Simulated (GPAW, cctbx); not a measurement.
## By hand: from a DFT structure factor to an extinction distance in MnS

MnS, Fm-3m (no. 225), a = 5.0406 Å, b = 5.0406 Å, c = 5.0406 Å, α = 90.00°, β = 90.00°, γ = 90.00°.

| atom | mult. | x | y | z |
| --- | --- | --- | --- | --- |
| Mn1 | 4 | 0 | 0 | 0 |
| S1 | 4 | 1/2 | 0 | 0 |

The structure was built from the rock-salt structure type, with a starting volume within about 10 % of a database entry's, and then relaxed; it need not be the stable form.

A DFT run (GPAW, PBE, 450 eV, 6×6×6 k-points, Fermi–Dirac width 0.05 eV, spin-polarised) gives the static X-ray structure factor of 111 as 31.828 e for the conventional cell; superposed free atoms give 32.035 e. **Problem.** Find the Fourier component V of the crystal potential and the two-beam extinction distance at 300 kV in both cases, then the holographic phase shift per nanometre.

## Step 1: Geometry

The cell volume is Ω = 128.07 Å³ and d(111) = 2.9102 Å, so g = 1/d = 0.3436 Å⁻¹.

## Step 2: The nuclei

Electrons feel nuclei as well as electrons, so the nuclear charges are summed with the same phases.

Phase sums Σ exp(2πi h·x), turned so that the total is real and positive: Mn +4.000, S -4.000. Then F_Z = 25 × (+4.000) + 16 × (-4.000) = 36.00 e. The electron term has the same sign for this reflection.

## Step 3: Mott–Bethe

Poisson's equation, term by term, gives V = (e/4πε₀)(F_Z − F)/(πΩg²), with e/4πε₀ = 14.3996 V Å.

The prefactor is 14.3996 × 2.9102²/(π × 128.07) = 0.30310 V per electron. Free atoms: (36.00 − 32.035) × 0.30310 = 1.202 V. Crystal: (36.00 − 31.828) × 0.30310 = 1.265 V. F changes by -0.65 % and V by +5.2 %: the same 0.21 e is measured against F_Z − F = 4.0 e in place of F = 32.0 e.

## Step 4: Extinction distance

In the two-beam case ξ = 1/(λU) with U = 2γm₀eV/h², that is ξ = 150.41 V Å²/(γλV).

At 300 kV, λ = 0.01969 Å and γ = 1.5871. Free atoms: ξ = 4006 Å. Crystal: ξ = 3807 Å. The thickness fringes go as sin²(πt/ξ), so the two patterns slip by a quarter of a period when t|1/ξ₁ − 1/ξ₀| = 1/4, at t ≈ 1918 nm, thicker than usual samples. Thermal motion, absorption and many-beam coupling, left out here, change a real pattern.

## Step 5: Phase shift

A slab run (normal [001], unrelaxed) gives a mean inner potential of 16.18 V; free atoms give 18.45 V. The phase shift is φ = C_E V₀ t, with C_E = (2π/λE)(E + m₀c²)/(E + 2m₀c²).

C_E = 6.526 × 10⁻³ rad/(V nm). The shift is 0.1056 rad/nm in the crystal and 0.1204 rad/nm for free atoms. A sample 50 nm thick gives φ = 5.28 rad; read with the free-atom value it would seem 43.8 nm thick.

## Step 6: Answer

V(111) is 1.26 V against 1.20 V, and ξ is 3807 against 4006 Å. The phase shift is 0.106 rad/nm, and free atoms would misjudge a thickness by -12 %. Limits: static atoms, two beams; a ferromagnetic start is the only order tried, and the real ground state may be antiferromagnetic or insulating; no Hubbard U on Mn.

Measured cost of this study's runs, whether or not they are used above (MnS), on shared hosts:

| program | run | level | atoms | k-mesh | cutoff | hardware | wall time |
| --- | --- | --- | --- | --- | --- | --- | --- |
| GPAW | relaxation | PBE, spin-polarised | 2 | 5×5×5 | 570 eV | 4 MPI ranks of Arm Neoverse V2 | 21 s |
| GPAW | SCF and density | PBE, spin-polarised | 2 | 6×6×6 | 450 eV | 4 MPI ranks of Arm Neoverse V2 | 6 s |
| cctbx | structure factors | – | – | – | – | 1 thread of Arm Neoverse V2 | 0.25 s |
| GPAW | slab of the crystal | PBE, spin-polarised | – | 4×4×1 | 450 eV | 4 MPI ranks of Arm Neoverse V2 | 5.1 min |

Each time is that of one step. Some steps read the files of earlier runs, which need not all be listed here.
